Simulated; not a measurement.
Consider VO2 (1T sheet).

The cell holds 3 atoms: 1 V and 2 O. Cell: a = 2.785 Å, b = 2.785 Å, c = 28.557 Å, α = 90.0°, β = 90.0°, γ = 120.0°. Vacuum lies along c.

```
V O
1.0
     0.00000    1.96920    1.96920
     1.96920   -1.96920    0.00000
    16.48761   16.48761  -16.48761
V O
1 2
Cartesian
  5.3055 5.3055 -5.3055
  7.2061 5.2369 -5.2369
  5.3740 5.3740 -3.4048
```

The structure was relaxed with LDA. The structure was generated from a model, not taken from a measurement. The runs that relaxed it are not among those shown. The program's search for lower electronic states was switched off, so nothing shows that the state found is the lowest. PAW set soft_2, made with PBE.

A constrained-RPA run (non-magnetic LDA; V d, bands v1 to c4, 6×6×1 mesh, medium accuracy) builds 5 functions on bands 4.5 eV wide, with 1.0 electrons in the window. The bare on-site interaction is 16.5 eV and the bare J 0.53 eV.

Estimate U, U′ and J.

On the V d shell, U = 4.40 eV (27 % of the bare value), U′ = 3.58 eV, J = 0.39 eV.

The parent state is non-magnetic and the interaction static (zero frequency); U depends on the window and the orbitals, so it belongs to this model alone.

Measured cost: 75 s on 4 threads of Arm Neoverse V1, shared host (SCF and constrained RPA, LDA, VO2, 3 atoms, k-mesh 12×12×1, cutoff 420 eV, screening k-mesh 6×6×1).

[Paths, hosts, dates, memory and timing lines, banners, echoed tables and standing remarks are left out of the program output.]

[Logs are printed without paths, hosts, clocks, repeated set-up lines and the standing remarks that a program may print on its own settings, such as how far it seeks lower states.]

[Runs of the session that timed out or met a known fault of the program may be left out.]

[Hosts, paths, dates, database ids (printed as entryN), source tags and the programs' standing remarks are cut or masked in the printed files.]
